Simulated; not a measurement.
# C(110) slab, H on the bottom face, stepped (201 atoms): cheaper and dearer calculations compared

One fixed geometry of C(110) slab, H on the bottom face, stepped (201 atoms) is solved on a ladder of settings. A setting counts as converged where the r.m.s. difference of forces stays under 1 % of the r.m.s. force.

Method: Kohn-Sham DFT, PBE+D4, PAW (set soft_2), plane waves.

Most raw output is cut from this account.

## (1) Set-up

The cell holds 201 atoms: 177 C and 24 H. Cell: a = 10.089 Å, b = 10.701 Å, c = 19.718 Å, α = 90.0°, β = 90.0°, γ = 90.0°. It derives from C (diamond-structure). Diamond-structure C (a = 3.567 Å), (110) slab of 8 atomic planes, 4 x 3 surface cells, H on the broken bonds of the bottom face, 10 Å of vacuum; the top repeat layer removed from part of the cell (two steps); displaced by a Gaussian of 0.02 Å. Regions: slab, 177 atoms (177 C); hydrogen, 24 atoms (24 H). Vacuum lies along c.

Before any run, some limits are plain. Beside vacuum, support functions can miss their usual error bounds without a warning. The main run has no spin polarisation, so any moments at edges, vacancies or dangling bonds can't form in it. The Brillouin zone is sampled at Γ only, in a cell whose shortest periodic width is 10 Å.

## (2) Plane-wave single point

This run is the reference for what follows, at a cutoff of 420 eV.

input.yaml reads:

```yaml
crystal:
  lattice:
    - [10.089, 0.0, 0.0]
    - [0.0, 10.701, 0.0]
    - [0.0, 0.0, 19.71786]
  atoms:
    - { symbol: C, position: [0.87196, 0.17091, 0.29943] }
    - { symbol: C, position: [0.00066, 0.08152, 0.29845] }
    - { symbol: C, position: [0.99597, 0.00215, 0.36281] }
    - { symbol: C, position: [0.87532, 0.25287, 0.36306] }
    - { symbol: C, position: [0.87518, 0.16563, 0.42538] }
    - { symbol: C, position: [1.0e-05, 0.08638, 0.42642] }
    - { symbol: C, position: [0.99995, 0.00031, 0.48941] }
    - { symbol: C, position: [0.87378, 0.24838, 0.48996] }
    - { symbol: C, position: [0.87532, 0.16914, 0.55464] }
    - { symbol: C, position: [0.00207, 0.08262, 0.55617] }
    - { symbol: C, position: [0.99739, 0.00211, 0.6192] }
    - { symbol: C, position: [0.87324, 0.25488, 0.61926] }
    - { symbol: C, position: [0.87365, 0.17005, 0.68206] }
    - { symbol: C, position: [0.00011, 0.08217, 0.68281] }
    - { symbol: C, position: [0.12383, 0.1692, 0.29813] }
    - { symbol: C, position: [0.25214, 0.08503, 0.29974] }
    - { symbol: C, position: [0.25106, 0.99864, 0.36279] }
    - { symbol: C, position: [0.12351, 0.24954, 0.36495] }
    - { symbol: C, position: [0.12325, 0.16906, 0.42661] }
    - { symbol: C, position: [0.24788, 0.08413, 0.42784] }
    - { symbol: C, position: [0.24983, 0.00039, 0.49091] }
    - { symbol: C, position: [0.12367, 0.25205, 0.4878] }
    - { symbol: C, position: [0.12724, 0.16593, 0.55425] }
    - { symbol: C, position: [0.24848, 0.0841, 0.55415] }
    - { symbol: C, position: [0.24795, 0.00144, 0.62068] }
    - { symbol: C, position: [0.12198, 0.2532, 0.6177] }
    - { symbol: C, position: [0.12437, 0.16997, 0.68202] }
    - { symbol: C, position: [0.2493, 0.08122, 0.68237] }
    - { symbol: C, position: [0.24922, 0.00035, 0.74504] }
    - { symbol: C, position: [0.12386, 0.2478, 0.74806] }
    - { symbol: C, position: [0.87342, 0.49658, 0.29843] }
    - { symbol: C, position: [0.99767, 0.41976, 0.29889] }
    [... 163 atom lines left out ...]
    - { symbol: H, position: [0.62267, 0.56018, 0.2534] }
    - { symbol: H, position: [0.74932, 0.35891, 0.25302] }
    - { symbol: H, position: [0.37588, 0.89258, 0.25126] }
    - { symbol: H, position: [0.50048, 0.69209, 0.25327] }
    - { symbol: H, position: [0.62699, 0.8922, 0.25336] }
    - { symbol: H, position: [0.74957, 0.6925, 0.25478] }
kpoints:
  mp_grid: { grid: [1, 1, 1] }
hamiltonian:
  xc: pbe
  dispersion: d4
scf:
  occupations: { method: fermi_dirac, width: 0.025 }
output:
  forces: true
  populations: intrinsic
  dos:
    method: { smearing: { sigma: 0.08 } }
    de: 0.1
    projected:
      site_lists:
        C: [C]
        H: [H]
        hydrogen: [177, 178, 179, 180, 181, 182, 183, 184, 185, 186, 187, 188, 189, 190, 191, 192, 193, 194, 195, 196, 197, 198, 199, 200]
  eigenvalues: true
  write_density: true
  write_potential: true
  volumetric_format: npy
```

The run is started by

```console
> dft run input.yaml --threads 4 --pin off --max-ram 8192MiB --backend cpu --events-out ev --progress --plain --runs-dir out
```

The job ended after 1.8 min (4 threads of AMD EPYC 7R43, shared host; peak memory 3.2 GiB).

The program notes that the exchange-correlation potential is rough where the density is thin.

Numbers from this run:

| Property | Result |
| --- | --- |
| free energy | -44755.3497 eV |
| free energy per atom | -222.6634 eV/atom |
| SCF cycles | 18 |
| r.m.s. force component | 1.296 eV/Å |
| longest force | 6.28 eV/Å |
| Fermi energy | 4.235 eV |
| gap (highest filled to lowest empty level) | 0.3431 eV |

The r.m.s. force component of 1.3 eV/Å sets the scale for the differences below.

## (3) Isolated slab (cell lengthened by the program)

Periodic images along the normal couple through the vacuum; this run cuts them off.

input.yaml, as its differences from that of step 2:

```diff
@@ -7,2 +7,3 @@
     [... the 201 atom lines of step 2 ...]
+  periodic: [true, true, false]
 kpoints:
@@ -16,5 +17,5 @@
   forces: true
-  populations: intrinsic
+  populations: true
   dos:
-    method: { smearing: { sigma: 0.08 } }
+    method: { smearing: { sigma: 0.15 } }
     de: 0.1
```

Wall time 3.6 min (4 threads); peak memory 6.1 GiB; 14 min of CPU time.

The program notes that it set the height of the cell itself.

Forces differ from the reference by 17 meV/Å r.m.s., 1.3 % of their size; the energy by +3.0 meV/atom and the gap by -0.020 eV. It took 2.0 times the reference's time (shared host, so rough).

Read from the output:

* free energy: -44754.7487 eV
* free energy per atom: -222.6604 eV/atom
* SCF cycles: 13
* r.m.s. force component: 1.3 eV/Å
* longest force: 6.31 eV/Å
* Fermi energy: -4.288 eV
* gap (highest filled to lowest empty level): 0.3232 eV
* potential 4.5 Å over the upper face: 6.484 eV
* potential 4.5 Å under the lower face: 2.091 eV
* spilling of the projection: 0.005064

Length of the force by element and coordination:

| element | coordination | atoms | mean length of the force (eV/Å) | spread | least | most |
| --- | --- | --- | --- | --- | --- | --- |
| C | all | 177 | 2.05 | 1.22 | 0.407 | 6.31 |
| C | 2 | 6 | 4.24 | 0.311 | 3.73 | 4.66 |
| C | 3 | 18 | 4.26 | 1.37 | 1.77 | 6.31 |
| C | 4 | 153 | 1.70 | 0.780 | 0.407 | 3.90 |
| H | all | 24 | 0.670 | 0.398 | 0.232 | 1.78 |

Löwdin charges by element and coordination (they lack the spilled electrons, 0.018 e an atom on average):

| element | coordination | atoms | mean charge (e) | spread | least | most |
| --- | --- | --- | --- | --- | --- | --- |
| C | all | 177 | 7.0e-4 | 0.0498 | -0.133 | 0.0673 |
| C | 2 | 6 | -0.0324 | 0.0085 | -0.0433 | -0.0205 |
| C | 3 | 18 | 0.0159 | 0.0246 | -0.024 | 0.055 |
| C | 4 | 153 | 3.0e-4 | 0.0522 | -0.133 | 0.0673 |
| H | all | 24 | 0.149 | 0.0089 | 0.135 | 0.169 |

By region:

| region | atoms | mean length of the force (eV/Å) |
| --- | --- | --- |
| slab | 177 | 2.05 |
| hydrogen | 24 | 0.67 |

States in the cell by windows of 1 eV, zero at the Fermi level; the larger projections on atomic orbitals stand beside the total:

| from (eV) | to (eV) | total | C p | C s |
| --- | --- | --- | --- | --- |
| -18 | -17 | 23.0 | 9.2 | 13.3 |
| -17 | -16 | 36.1 | 14.1 | 21.2 |
| -16 | -15 | 28.0 | 11.0 | 16.2 |
| -15 | -14 | 20.3 | 8.6 | 11.2 |
| -14 | -13 | 23.0 | 12.5 | 9.8 |
| -13 | -12 | 46.6 | 28.9 | 16.2 |
| -12 | -11 | 29.1 | 18.1 | 9.9 |
| -11 | -10 | 30.2 | 20.4 | 8.4 |
| -10 | -9 | 39.8 | 30.8 | 7.0 |
| -9 | -8 | 53.1 | 44.2 | 6.9 |
| -8 | -7 | 60.7 | 51.1 | 6.7 |
| -7 | -6 | 59.6 | 52.8 | 4.5 |
| -6 | -5 | 69.0 | 63.4 | 2.9 |
| -5 | -4 | 65.2 | 60.6 | 2.6 |
| -4 | -3 | 35.7 | 34.1 | 0.9 |
| -3 | -2 | 31.1 | 29.3 | 1.0 |
| -2 | -1 | 14.1 | 12.9 | 1.0 |
| -1 | 0 | 20.2 | 18.0 | 2.0 |
| 0 | 1 | 14.4 | 12.2 | 1.9 |
| 1 | 2 | 10.1 | 7.1 | 1.3 |
| 2 | 3 | 17.7 | 7.9 | 1.6 |
| 3 | 4 | 19.0 | 2.2 | 1.5 |
| 4 | 5 | 35.9 | 13.9 | 8.2 |

Between -23 and -18 eV lie 47 more states.

The levels nearest the highest filled one (over half full), pooled over k-points and spins:

| level less the highest filled one (eV) | occupation |
| --- | --- |
| -0.446 | 2 |
| -0.297 | 2 |
| -0.231 | 2 |
| -0.0713 | 2 |
| -0.0059 | 2.00 |
| 0 | 2.00 |
| 0.323 | 0.004 |
| 0.369 | 0.001 |
| 0.538 | 0 |
| 0.623 | 0 |
| 0.766 | 0 |
| 0.897 | 0 |

Planar average of the electrostatic potential energy along the normal, with the Fermi level as zero, after a running mean with a triangular window 4 Å wide at its base:

| height (Å) | potential energy (eV) |
| --- | --- |
| 0.0 | 2.09 |
| 1.3 | 2.09 |
| 2.5 | 2.05 |
| 3.8 | 0.62 |
| 4.9 | -4.37 |
| 6.2 | -10.36 |
| 7.4 | -11.98 |
| 8.7 | -11.99 |
| 9.8 | -12.00 |
| 11.1 | -11.87 |
| 12.3 | -11.42 |
| 13.6 | -7.86 |
| 14.9 | -0.42 |
| 16.1 | 4.72 |
| 17.4 | 6.40 |
| 18.5 | 6.48 |
| 19.8 | 6.48 |
| 21.0 | 6.48 |
| 22.3 | 6.48 |
| 23.4 | 6.48 |
| 24.7 | 6.48 |
| 25.9 | 6.48 |
| 27.2 | 6.48 |
| 28.4 | 6.48 |
| 29.7 | 6.40 |
| 31.0 | 5.26 |
| 32.1 | 3.34 |
| 33.4 | 2.18 |
| 34.6 | 2.09 |
| 35.9 | 2.09 |
| 37.0 | 2.09 |
| 38.3 | 2.09 |
| 39.5 | 2.09 |
| 40.8 | 2.09 |
| 42.0 | 2.09 |
| 43.3 | 2.09 |

## (4) Cutoff 600 eV

A higher cutoff tests whether the basis of the reference is converged. It goes from 420 to 600 eV.

input.yaml, the sections that differ from step 3:

```yaml
crystal:
  lattice:
    - [10.089, 0.0, 0.0]
    - [0.0, 10.701, 0.0]
    - [0.0, 0.0, 19.71786]
  atoms:
    [... the 201 atom lines of step 2 ...]
output:
  forces: true
  populations: true
  dos:
    method: { smearing: { sigma: 0.08 } }
    de: 0.1
    projected:
      site_lists:
        C: [C]
        H: [H]
        hydrogen: [177, 178, 179, 180, 181, 182, 183, 184, 185, 186, 187, 188, 189, 190, 191, 192, 193, 194, 195, 196, 197, 198, 199, 200]
  eigenvalues: true
basis:
  ecutwfc: "600 eV"
# kpoints, hamiltonian, scf: as in step 3
```

The job ended after 2.1 min (4 threads; peak memory 4.9 GiB).

Forces differ from the reference by 2.2 meV/Å r.m.s., 0.17 % of their size, well within a tolerance of 1 %; the energy by -3.4 meV/atom.

## (5) Cutoff 300 eV

A lower cutoff means fewer plane waves; the question is what that does to the forces. It goes from 420 to 300 eV.

input.yaml, as its differences from that of step 4:

```diff
@@ -18,3 +18,3 @@
   dos:
-    method: { smearing: { sigma: 0.08 } }
+    method: { smearing: { sigma: 0.15 } }
     de: 0.1
@@ -27,2 +27,2 @@
 basis:
-  ecutwfc: "600 eV"
+  ecutwfc: "300 eV"
```

It took 68 s on 4 threads; peak memory 2.1 GiB; 4.2 min of CPU time.

The program notes that the cutoff lies under the one recommended for these potentials.

Forces differ from the reference by 54 meV/Å r.m.s., 4.1 % of their size, over a tolerance of 1 %; the energy by +98 meV/atom. The setting is coarser than the default on purpose.

## (6) Support functions medium

The cell is solved in localised support functions.

This step: Kohn-Sham DFT, PBE+D4, PAW (set soft_2), localised support functions (medium).

input.yaml, as its differences from that of step 5:

```diff
@@ -14,2 +14,5 @@
   occupations: { method: fermi_dirac, width: 0.025 }
+  eigensolver: { kind: { support_functions: { accuracy: medium } } }
+  mixing: { beta: 0.4 }
+  max_iter: 150
 output:
@@ -26,3 +29 @@
   eigenvalues: true
-basis:
-  ecutwfc: "300 eV"
```

The job ended after 4.2 min (4 threads; peak memory 4.4 GiB).

The program notes that the band table was not solved further than the SCF left it and it switched symmetry off.

Keys that differ from the reference: support_functions.accuracy = "medium", scf.max_iter = 150 and scf.mixing.beta = 0.4.

Forces differ from the reference by 2.6 meV/Å r.m.s., 0.20 % of their size, well within a tolerance of 1 %; the energy by -3.9 meV/atom. It took 4.2 min and 18 cycles; the reference's time can't be set against it, since the two runs asked for unlike analyses.

## (7) Functional r2SCAN+D4 (500 eV)

The meta-GGA r2SCAN uses the kinetic energy density as well as the density and its gradient. Besides, the parameters of the dispersion term change with the functional and the cutoff goes from 420 to 500 eV.

This step: Kohn-Sham DFT, r2SCAN+D4, PAW (set soft_2), plane waves.

input.yaml, the sections that differ from step 6:

```yaml
hamiltonian:
  xc: r2scan
  dispersion: d4
scf:
  occupations: { method: fermi_dirac, width: 0.025 }
output:
  forces: true
  populations: true
  dos:
    method: { smearing: { sigma: 0.08 } }
    de: 0.1
    projected:
      site_lists:
        C: [C]
        H: [H]
        hydrogen: [177, 178, 179, 180, 181, 182, 183, 184, 185, 186, 187, 188, 189, 190, 191, 192, 193, 194, 195, 196, 197, 198, 199, 200]
  eigenvalues: true
# crystal, kpoints: as in step 6
```

Wall time 2.1 min (4 threads); peak memory 6.1 GiB.

Forces differ from the reference by 90 meV/Å r.m.s., 7.0 % of their size; the gap by +0.083 eV.

## (8) Functional r2SCAN+D4 (500 eV)

input.yaml, as its differences from that of step 7:

```diff
@@ -18,3 +18,3 @@
   dos:
-    method: { smearing: { sigma: 0.08 } }
+    method: { smearing: { sigma: 0.15 } }
     de: 0.1
```

Run time: 2.6 min. Hardware: 4 threads; peak memory 6.1 GiB.

Forces differ from the reference by 90 meV/Å r.m.s., 7.0 % of their size; the gap by +0.083 eV. It took 2.6 min and 18 cycles; the reference's time can't be set against it, since the two runs asked for unlike analyses.

## (9) Functional RPBE+D4

This functional strengthens the gradient correction of exchange, which tends to weaken binding against PBE. Besides, the parameters of the dispersion term change with the functional.

This step: Kohn-Sham DFT, RPBE+D4, PAW (set soft_2), plane waves.

input.yaml, as its differences from that of step 8:

```diff
@@ -10,3 +10,3 @@
 hamiltonian:
-  xc: r2scan
+  xc: rpbe
   dispersion: d4
@@ -18,3 +18,3 @@
   dos:
-    method: { smearing: { sigma: 0.15 } }
+    method: { smearing: { sigma: 0.08 } }
     de: 0.1
```

Elapsed: 76 s, on 4 threads; peak memory 3.1 GiB; 4.9 min of CPU time.

Forces differ from the reference by 35 meV/Å r.m.s., 2.7 % of their size; the gap by +0.013 eV.

## (10) Accuracy high

The program's preset is set to high. The cutoff stays at 420 eV, so this doesn't test the plane-wave basis.

This step: Kohn-Sham DFT, PBE+D4, PAW (set soft_2), plane waves.

input.yaml, as its differences from that of step 9:

```diff
@@ -10,3 +10,3 @@
 hamiltonian:
-  xc: rpbe
+  xc: pbe
   dispersion: d4
@@ -16,5 +16,5 @@
   forces: true
-  populations: true
+  populations: intrinsic
   dos:
-    method: { smearing: { sigma: 0.08 } }
+    method: { smearing: { sigma: 0.1 } }
     de: 0.1
@@ -26 +26,2 @@
   eigenvalues: true
+accuracy: high
```

The job ended after 78 s (4 threads; peak memory 3.3 GiB).

Forces differ from the reference by 0.001 meV/Å r.m.s., 1.0e-4 % of their size. The change had no effect here: energy, forces and cycles are those of the reference.

## (11) Another setting: accuracy = "medium" and scf.algorithm = "density_mixing"

Changed here: accuracy = "medium" and scf.algorithm = "density_mixing".

input.yaml, the sections that differ from step 10:

```yaml
scf:
  occupations: { method: fermi_dirac, width: 0.025 }
  algorithm: density_mixing
output:
  forces: true
  populations: true
  dos:
    method: { smearing: { sigma: 0.15 } }
    de: 0.1
    projected:
      site_lists:
        C: [C]
        H: [H]
        hydrogen: [177, 178, 179, 180, 181, 182, 183, 184, 185, 186, 187, 188, 189, 190, 191, 192, 193, 194, 195, 196, 197, 198, 199, 200]
  eigenvalues: true
accuracy: medium
# crystal, kpoints, hamiltonian: as in step 10
```

Wall time 70 s (4 threads); peak memory 3.2 GiB.

Forces differ from the reference by 0.001 meV/Å r.m.s., 1.0e-4 % of their size. The change had no effect here: energy, forces and cycles are those of the reference.

## (12) All settings compared

Differences are against the plane-wave reference (Kohn-Sham DFT, PBE+D4, PAW (set soft_2), plane waves), whose r.m.s. force component is 1.30 eV/Å. Energies are set beside the reference only for runs with its functional, potentials and electron count. Times are for 4 threads of AMD EPYC 7R43, shared host. The reference's time includes grids, which some other runs skip.

| run | Δ force, r.m.s. (meV/Å) | share of r.m.s. force (%) | Δ energy (meV/atom) | Δ gap (eV) | cycles | time | host memory (GiB) |
| --- | --- | --- | --- | --- | --- | --- | --- |
| reference | - | - | - | - | 18 | 1.8 min | 3.2 |
| isolated slab (cell lengthened by the program) | 16.8 | 1.30 | 2.99 | -0.0199 | 13 | 3.6 min | 6.1 |
| cutoff 600 eV | 2.21 | 0.171 | -3.42 | 2.0e-4 | 18 | 2.1 min | 4.9 |
| cutoff 300 eV | 53.7 | 4.15 | 98.3 | -6.0e-4 | 19 | 68 s | 2.1 |
| support functions medium | 2.58 | 0.199 | -3.86 | 1.0e-4 | 18 | 4.2 min | 4.4 |
| functional r2SCAN+D4 (500 eV) | 90.5 | 6.98 | - | 0.0831 | 18 | 2.1 min | 6.1 |
| functional r2SCAN+D4 (500 eV) | 90.5 | 6.98 | - | 0.0831 | 18 | 2.6 min | 6.1 |
| functional RPBE+D4 | 34.9 | 2.69 | - | 0.0125 | 18 | 76 s | 3.1 |
| accuracy high | 0.001 | 1.0e-4 | 0 | 0 | 18 | 78 s | 3.3 |
| accuracy = "medium" and scf.algorithm = "density_mixing" | 0.001 | 1.0e-4 | 0 | 0 | 18 | 70 s | 3.2 |

[end of part 1 of 2]

[Logs are printed without paths, hosts, clocks, repeated set-up lines and the standing remarks that a program may print on its own settings, such as how far it seeks lower states.]

[Hosts, paths, dates, database ids (printed as entryN), source tags and the programs' standing remarks are cut or masked in the printed files.]
